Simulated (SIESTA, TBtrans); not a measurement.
**9 atomic layers of AlAs(001), As-terminated, between Pt(100) leads (relaxed at zero bias, lead layers held): electron transport**

A study of how the conductance of 9 atomic layers of AlAs(001), As-terminated, between Pt(100) leads (relaxed at zero bias, lead layers held) changes with the level of theory. The current runs along the third cell vector; the first and last atoms are layers of the leads.

Calculated with SIESTA 5.4.2 and TBtrans 5.4.2; PBE, numerical atomic orbitals (DZP), PseudoDojo norm-conserving files converted to PSML; other levels are named step by step, in the first sound run; inputs show where later runs differ.

### Step 1. Set-up

The cell holds 35 atoms: 26 Pt, 5 As and 4 Al. Cell: a = 3.970 Å, b = 3.970 Å, c = 38.939 Å, α = 90.0°, β = 90.0°, γ = 90.0°. Regions: left electrode layer, 8 atoms (8 Pt); scattering region, 19 atoms (10 Pt, 5 As and 4 Al); right electrode layer, 8 atoms (8 Pt). The structure's axis is c.

### Step 2. Relaxing the channel

Contact distances set the coupling to the leads, so they are relaxed before any transport step; the lead layers are held so that they stay copies of the electrode cell.

The input, RELAX.fdf:

```
SystemLabel RELAX
NumberOfAtoms 35
NumberOfSpecies 3
%block ChemicalSpeciesLabel
  1 78 Pt
  2 33 As
  3 13 Al
%endblock ChemicalSpeciesLabel
LatticeConstant 1.0 Ang
%block LatticeVectors
  3.970000 0.000000 0.000000
  0.000000 3.970000 0.000000
  0.000000 0.000000 38.938639
%endblock LatticeVectors
AtomicCoordinatesFormat Ang
%block AtomicCoordinatesAndAtomicSpecies
  0.000000 0.000000 0.992500 1
  1.985000 1.985000 0.992500 1
  1.985000 0.000000 2.977500 1
  0.000000 1.985000 2.977500 1
  0.000000 0.000000 4.962500 1
  1.985000 1.985000 4.962500 1
  1.985000 0.000000 6.947500 1
  0.000000 1.985000 6.947500 1
  0.000000 0.000000 8.932500 1
  1.985000 1.985000 8.932500 1
  1.985000 0.000000 10.917500 1
  0.000000 1.985000 10.917500 1
  0.000000 0.000000 12.642804 2
  1.985000 0.000000 14.101308 3
  1.985000 1.985000 15.559812 2
  0.000000 1.985000 17.018316 3
  0.000000 0.000000 18.476819 2
  1.985000 0.000000 19.935323 3
  1.985000 1.985000 21.393827 2
  0.000000 1.985000 22.852330 3
  0.000000 0.000000 24.310834 2
  1.985000 0.000000 26.036139 1
  0.000000 1.985000 26.036139 1
  0.000000 0.000000 28.021139 1
  1.985000 1.985000 28.021139 1
  1.985000 0.000000 30.006139 1
  0.000000 1.985000 30.006139 1
  0.000000 0.000000 31.991139 1
  1.985000 1.985000 31.991139 1
  1.985000 0.000000 33.976139 1
  0.000000 1.985000 33.976139 1
  0.000000 0.000000 35.961139 1
  1.985000 1.985000 35.961139 1
  1.985000 0.000000 37.946139 1
  0.000000 1.985000 37.946139 1
%endblock AtomicCoordinatesAndAtomicSpecies
XC.Functional GGA
XC.Authors PBE
PAO.BasisSize DZP
PAO.EnergyShift 0.01 Ry
PAO.SplitNorm 0.15
Mesh.Cutoff 200 Ry
ElectronicTemperature 1200 K
Spin non-polarized
MaxSCFIterations 100
SCF.MustConverge false
SCF.DM.Tolerance 0.001
SCF.H.Tolerance 0.01 eV
SCF.Mixer.Method Pulay
SCF.Mixer.Weight 0.1
SCF.Mixer.History 8
WriteMullikenPop 1
%block kgrid.MonkhorstPack
  4 0 0 0.0
  0 4 0 0.0
  0 0 1 0.0
%endblock kgrid.MonkhorstPack
Diag.ParallelOverK true
MD.TypeOfRun Broyden
MD.Steps 14
MD.MaxForceTol 0.1 eV/Ang
MD.MaxDispl 0.15 Ang
Geometry.Must.Converge false
WriteForces true
WriteMDXmol true
%block Geometry.Constraints
  atom [1 -- 8]
  atom [28 -- 35]
%endblock Geometry.Constraints
```

Started as:

```bash
$ OMP_NUM_THREADS=1 mpirun -n 4 siesta RELAX.fdf > relax.out
```

Output:

```text
[set-up: chosen lines alone; mixer, timer, moment and ruler lines and repeats of a warning are left out throughout]
                           *  WELCOME TO SIESTA  *
reinit: Reading from file RELAX.fdf
reinit: System Label: RELAX
Semicore shell(s) with  8 electrons included in the valence for Pt
Semicore shell(s) with 10 electrons included in the valence for As
%block PAO.Basis                 # Define Basis set
# WARNING: This information might be incomplete!
Pt                    5                    # Species label, number of l-shells
 n=5   0   1                         # n, l, Nzeta
   2.496
   1.000
 n=6   0   2                         # n, l, Nzeta
   6.393      4.658
   1.000      1.000
 n=5   1   1                         # n, l, Nzeta
   2.949
   1.000
 n=6   1   1                         # n, l, Nzeta
   6.393
   1.000
 n=5   2   2                         # n, l, Nzeta
   4.859      3.270
   1.000      1.000
As                    4                    # Species label, number of l-shells
 n=4   0   2                         # n, l, Nzeta
   4.878      3.442
   1.000      1.000
 n=4   1   2                         # n, l, Nzeta
   6.330      4.543
   1.000      1.000
 n=3   2   1                         # n, l, Nzeta
   2.547
   1.000
 n=4   2   1                         # n, l, Nzeta
   6.330
   1.000
Al                    2                    # Species label, number of l-shells
 n=3   0   2                         # n, l, Nzeta
   6.130      4.449
   1.000      1.000
 n=3   1   2 P   1                   # n, l, Nzeta, Polarization, NzetaPol
   7.969      5.883
   1.000      1.000
%endblock PAO.Basis
siesta: System type = bulk
initatomlists: Number of atoms, orbitals, and projectors:     35   636   994
redata: Spin configuration                          = none
redata: Mesh Cutoff                                 =   200.0000 Ry
redata: Max. number of SCF Iter                     =      100
Total number of electrons:   555.000000
siesta: k-grid: Number of k-points = 11
  [ 1 -- 8 ]
  [ 28 -- 35 ]
                        Begin Broyden opt. move =      0
Attempting to read DM from file... Failed...
InitMesh: MESH = 36 x 36 x 360 = 466560
InitMesh: Mesh cutoff (required, used) =   200.000   227.262 Ry
[...]
iscf     Eharris(eV)        E_KS(eV)     FreeEng(eV)     dDmax    Ef(eV) dHmax(eV)
   scf:    1   -94689.289828  -102929.514096  -102931.059418  1.012216  0.058563446.996054
   scf:    2   998137.574762   239571.445418   239570.884842 55.066323 -6.604039**********
   scf:    3  -101325.909829   -99818.652672   -99819.275244 55.387913 -1.156489412.830054
   scf:    4  -103919.661376  -105515.605322  -105516.933600  3.098163 -2.025049281.829334
   scf:    5  -107073.541747  -106543.752296  -106545.085823  0.235524 -1.955468148.549506
   scf:    6  -106604.548717  -106643.279307  -106644.630395  0.103291 -1.946560130.715982
   scf:    7  -106748.671509  -106983.593541  -106985.005831  0.289307 -1.777704 45.334340
   scf:    8  -106352.181923  -106851.198742  -106852.618714  0.327905 -1.986574 97.492734
   scf:    9  -106640.004641  -106764.935879  -106766.327413  0.170411 -2.111544116.682938
   scf:   10  -105957.525789  -106829.149933  -106830.556651  0.342248 -1.902141106.911946
   scf:   11  -107043.697911  -107040.520987  -107042.044084  0.264225 -2.418560  8.019797
   scf:   12  -107039.325706  -107041.210035  -107042.748300  0.038578 -2.458075  9.036230
[... 82 or more further cycles, with the geometry moves between them ...]
   scf:    5  -107094.379142  -107002.241261  -107003.772706  0.066744 -2.616586 45.445185
   scf:    6  -107045.173884  -107026.608357  -107028.145653  0.022922 -2.610523 27.987286
   scf:    7  -107035.320899  -107031.199296  -107032.738079  0.009666 -2.609770 24.045976
   scf:    8  -107042.012044  -107037.088873  -107038.630472  0.008030 -2.609194 17.331311
   scf:    9  -107041.056638  -107039.175109  -107040.717008  0.004855 -2.609538 14.249690
   scf:   10  -107044.280195  -107043.430432  -107044.971685  0.018758 -2.611048  1.740959
   scf:   11  -107043.471913  -107043.488193  -107045.029038  0.003640 -2.611019  0.355266
   scf:   12  -107043.485963  -107043.490153  -107045.030466  0.001168 -2.612504  0.179717
   scf:   13  -107043.490909  -107043.491244  -107045.031730  0.000478 -2.612065  0.067920
   scf:   14  -107043.491352  -107043.491307  -107045.031812  0.000268 -2.612049  0.043639
   scf:   15  -107043.491316  -107043.491322  -107045.031862  0.000318 -2.612018  0.013779
   scf:   16  -107043.491267  -107043.491297  -107045.031869  0.000179 -2.611989  0.006555
SCF Convergence by DM+H criterion
max |DM_out - DM_in|         :     0.0001785856
max |H_out - H_in|      (eV) :     0.0065550739
SCF cycle converged after 16 iterations
[...]
siesta: E_KS(eV) =          -107043.4913
[...]
Max    0.090814    constrained
[...]
outcoor: Relaxed atomic coordinates (Ang):
[...]
siesta: Final energy (eV):
siesta:  Band Struct. =  -17660.391957
siesta:       Kinetic =   36818.132453
siesta:       Hartree =  214858.076134
siesta:         Edftu =       0.000000
siesta:       Eso     =       0.000000
siesta:    Ext. field =       0.000000
siesta:         Exch. =  -18956.270713
siesta:         Corr. =   -1200.916619
siesta:     Bulk bias =       0.000000
siesta:   Exch.-corr. =  -20157.187332
siesta:  Ion-electron = -469844.261506
siesta:       Ion-ion =  131281.748955
siesta:       Ekinion =       0.000000
siesta: D3 dispersion =       0.000000
siesta:         Total = -107043.491297
siesta:         Fermi =      -2.611989
[...]
WARNING: BASIS_ENTHALPY and BASIS_HARRIS_ENTHALPY files are deprecated. They will be removed in future releases.
[...]
Job completed
Job completed
```

It took 9.9 min on 4 MPI ranks of Arm Neoverse V1, shared host; peak memory 1.3 GiB.

Step by step:

```
step  energy less that of the first step (eV)
   1                                   0.0000
   2                                  -0.0914
   3                                  -0.2001
   4                                  -0.2175
```

The atoms that moved most (Å):

```
atom     dx     dy      dz  length
Pt12  0.000  0.000   0.104   0.104
Pt22  0.000  0.000  -0.102   0.102
Pt23  0.000  0.000   0.052   0.052
Pt11  0.000  0.000  -0.049   0.049
As21  0.000  0.000   0.039   0.039
Pt10  0.000  0.000  -0.039   0.039
Pt25  0.000  0.000   0.038   0.038
As13  0.000  0.000  -0.038   0.038
```

Final coordinates:

```xyz
35
Lattice="3.9700 0.0000 0.0000 0.0000 3.9700 0.0000 0.0000 0.0000 38.9386" Properties=species:S:1:pos:R:3 pbc="T T T"
Pt    0.0000    0.0000    0.9925
Pt    1.9850    1.9850    0.9925
Pt    1.9850    0.0000    2.9775
Pt    0.0000    1.9850    2.9775
Pt    0.0000    0.0000    4.9625
Pt    1.9850    1.9850    4.9625
Pt    1.9850    0.0000    6.9475
Pt    0.0000    1.9850    6.9475
Pt    0.0000    0.0000    8.9646
Pt    1.9850    1.9850    8.8936
Pt    1.9850    0.0000   10.8680
Pt    0.0000    1.9850   11.0213
As    0.0000    0.0000   12.6047
Al    1.9850    0.0000   14.0921
As    1.9850    1.9850   15.5483
Al    0.0000    1.9850   17.0169
As    0.0000    0.0000   18.4779
Al    1.9850    0.0000   19.9380
As    1.9850    1.9850   21.4075
Al    0.0000    1.9850   22.8627
As    0.0000    0.0000   24.3501
Pt    1.9850    0.0000   25.9344
Pt    0.0000    1.9850   26.0886
Pt    0.0000    0.0000   27.9989
Pt    1.9850    1.9850   28.0595
Pt    1.9850    0.0000   30.0270
Pt    0.0000    1.9850   30.0030
Pt    0.0000    0.0000   31.9911
Pt    1.9850    1.9850   31.9911
Pt    1.9850    0.0000   33.9761
Pt    0.0000    1.9850   33.9761
Pt    0.0000    0.0000   35.9611
Pt    1.9850    1.9850   35.9611
Pt    1.9850    0.0000   37.9461
Pt    0.0000    1.9850   37.9461
```

Numbers from this step:

```yaml
free_energy: -107045.0319 eV
fermi_energy: -2.612 eV
orbitals: 636
largest_force_component_on_a_free_atom: 0.09081 eV/Å
geometry_steps: 5
```

The path lists 4 of the run's 5 geometries; the energy of the last one is missing from the table. From the first geometry to the last the energy changes by -0.228 eV.

### Step 3. Bulk run of the lead

This step: PBE, numerical atomic orbitals (DZP), PseudoDojo norm-conserving files converted to PSML; periodic bulk run (SIESTA 5.4.2).

System of this step: principal layer of the lead. The cell holds 8 atoms: 8 Pt. Cell: a = 3.970 Å, b = 3.970 Å, c = 7.940 Å, α = 90.0°, β = 90.0°, γ = 90.0°. The structure's axis is c.

The half-infinite leads enter through self-energies, which come from the Hamiltonian of one bulk principal layer. This run also gives the lead's Fermi level, to which the junction is matched.

The input, ELEC.fdf:

```
SystemLabel ELEC
NumberOfAtoms 8
NumberOfSpecies 3
%block ChemicalSpeciesLabel
  1 78 Pt
  2 33 As
  3 13 Al
%endblock ChemicalSpeciesLabel
LatticeConstant 1.0 Ang
%block LatticeVectors
  3.970000 0.000000 0.000000
  0.000000 3.970000 0.000000
  0.000000 0.000000 7.940000
%endblock LatticeVectors
AtomicCoordinatesFormat Ang
%block AtomicCoordinatesAndAtomicSpecies
  0.000000 0.000000 0.992500 1
  1.985000 1.985000 0.992500 1
  1.985000 0.000000 2.977500 1
  0.000000 1.985000 2.977500 1
  0.000000 0.000000 4.962500 1
  1.985000 1.985000 4.962500 1
  1.985000 0.000000 6.947500 1
  0.000000 1.985000 6.947500 1
%endblock AtomicCoordinatesAndAtomicSpecies
XC.Functional GGA
XC.Authors PBE
PAO.BasisSize DZP
PAO.EnergyShift 0.01 Ry
PAO.SplitNorm 0.15
Mesh.Cutoff 300 Ry
ElectronicTemperature 300 K
Spin non-polarized
MaxSCFIterations 200
SCF.MustConverge true
SCF.DM.Tolerance 0.0001
SCF.H.Tolerance 0.001 eV
SCF.Mixer.Method Pulay
SCF.Mixer.Weight 0.05
SCF.Mixer.History 10
WriteMullikenPop 1
%block kgrid.MonkhorstPack
  8 0 0 0.0
  0 8 0 0.0
  0 0 12 0.0
%endblock kgrid.MonkhorstPack
Diag.ParallelOverK true
TS.HS.Save true
TS.DE.Save true
```

Started as:

```bash
$ OMP_NUM_THREADS=1 mpirun -n 4 siesta ELEC.fdf > periodic.lead.out
```

Output:

```text
[set-up: chosen lines alone; mixer, timer, moment and ruler lines and repeats of a warning are left out throughout]
                           *  WELCOME TO SIESTA  *
reinit: Reading from file ELEC.fdf
reinit: System Label: ELEC
Semicore shell(s) with  8 electrons included in the valence for Pt
Semicore shell(s) with 10 electrons included in the valence for As
%block PAO.Basis                 # Define Basis set
# WARNING: This information might be incomplete!
Pt                    5                    # Species label, number of l-shells
 n=5   0   1                         # n, l, Nzeta
   2.496
   1.000
 n=6   0   2                         # n, l, Nzeta
   6.393      4.658
   1.000      1.000
 n=5   1   1                         # n, l, Nzeta
   2.949
   1.000
 n=6   1   1                         # n, l, Nzeta
   6.393
   1.000
 n=5   2   2                         # n, l, Nzeta
   4.859      3.270
   1.000      1.000
As                    4                    # Species label, number of l-shells
 n=4   0   2                         # n, l, Nzeta
   4.878      3.442
   1.000      1.000
 n=4   1   2                         # n, l, Nzeta
   6.330      4.543
   1.000      1.000
 n=3   2   1                         # n, l, Nzeta
   2.547
   1.000
 n=4   2   1                         # n, l, Nzeta
   6.330
   1.000
Al                    2                    # Species label, number of l-shells
 n=3   0   2                         # n, l, Nzeta
   6.130      4.449
   1.000      1.000
 n=3   1   2 P   1                   # n, l, Nzeta, Polarization, NzetaPol
   7.969      5.883
   1.000      1.000
%endblock PAO.Basis
siesta: System type = bulk
initatomlists: Number of atoms, orbitals, and projectors:      8   152   256
redata: Spin configuration                          = none
redata: Mesh Cutoff                                 =   300.0000 Ry
redata: Max. number of SCF Iter                     =      200
Total number of electrons:   144.000000
siesta: k-grid: Number of k-points = 424
Attempting to read DM from file... Failed...
InitMesh: MESH = 48 x 48 x 90 = 207360
InitMesh: Mesh cutoff (required, used) =   300.000   355.096 Ry
[...]
iscf     Eharris(eV)        E_KS(eV)     FreeEng(eV)     dDmax    Ef(eV) dHmax(eV)
   scf:    1   -28371.127373   -28402.120645   -28402.149347  1.024533  0.466691  9.488851
   scf:    2   -28409.007988   -28405.614736   -28405.644278  0.077536  0.211273  8.510720
   scf:    3   -28426.274392   -28419.865586   -28419.902505  0.588561 -2.044163  0.101860
   scf:    4   -28419.871325   -28419.872344   -28419.909075  0.014690 -1.982768  0.155258
   scf:    5   -28419.874592   -28419.873744   -28419.911260  0.011533 -2.054573  0.011317
   scf:    6   -28419.873745   -28419.873745   -28419.911264  0.000118 -2.055221  0.009503
   scf:    7   -28419.873738   -28419.873744   -28419.911273  0.000676 -2.060501  0.000355
mix: Pulay -- inversion failed, > SVD [rank/size] 3 / 6
   scf:    8   -28419.873744   -28419.873744   -28419.911273  0.000019 -2.060435  0.000077
SCF Convergence by DM+H criterion
max |DM_out - DM_in|         :     0.0000192685
max |H_out - H_in|      (eV) :     0.0000774603
SCF cycle converged after 8 iterations
[...]
siesta: E_KS(eV) =           -28419.8737
[...]
Max    0.005025    constrained
[...]
siesta: Final energy (eV):
siesta:  Band Struct. =   -4672.665857
siesta:       Kinetic =    8100.713363
siesta:       Hartree =    4254.473955
siesta:         Edftu =       0.000000
siesta:       Eso     =       0.000000
siesta:    Ext. field =       0.000000
siesta:         Exch. =   -4855.865259
siesta:         Corr. =    -313.940213
siesta:     Bulk bias =       0.000000
siesta:   Exch.-corr. =   -5169.805471
siesta:  Ion-electron =  -17576.542011
siesta:       Ion-ion =  -18028.713579
siesta:       Ekinion =       0.000000
siesta: D3 dispersion =       0.000000
siesta:         Total =  -28419.873744
siesta:         Fermi =      -2.060435
[...]
WARNING: BASIS_ENTHALPY and BASIS_HARRIS_ENTHALPY files are deprecated. They will be removed in future releases.
[...]
Mulliken Atomic Populations:
Atom #   charge [q] valence [e]  Species
     1     0.000000   18.000000  Pt
     2    -0.000000   18.000000  Pt
     3     0.000000   18.000000  Pt
     4    -0.000000   18.000000  Pt
     5     0.000000   18.000000  Pt
     6    -0.000000   18.000000  Pt
     7     0.000000   18.000000  Pt
     8    -0.000000   18.000000  Pt
--------------------
 Total     0.000000
[...]
Job completed
Job completed
```

Wall time 28 s (4 MPI ranks); peak memory 0.83 GiB.

This step gave:

* free energy: -28419.9113 eV
* Fermi energy: -2.060 eV
* orbitals: 152
* largest coupling past the next principal layer: 0 eV

SIESTA lists orbital radii in bohr. The longest on the lead's atoms, 6.39 bohr, is 3.38 Å, so two such orbitals overlap up to 6.77 Å; the nearest atoms of layers two apart are 10.12 Å apart. The projectors of the pseudopotentials let the Hamiltonian reach a little farther than the overlap.

The open system couples each principal layer to its neighbours alone. The stored Hamiltonian has no element past the next layer.

[end of part 1 of 3]

[Logs are printed without paths, hosts, clocks, repeated set-up lines and the standing remarks that a program may print on its own settings, such as how far it seeks lower states.]

[Hosts, paths, dates, database ids (printed as entryN), source tags and the programs' standing remarks are cut or masked in the printed files.]

[The hand estimate by Mott's formula is printed only where it lies within 25 % of the full integral.]
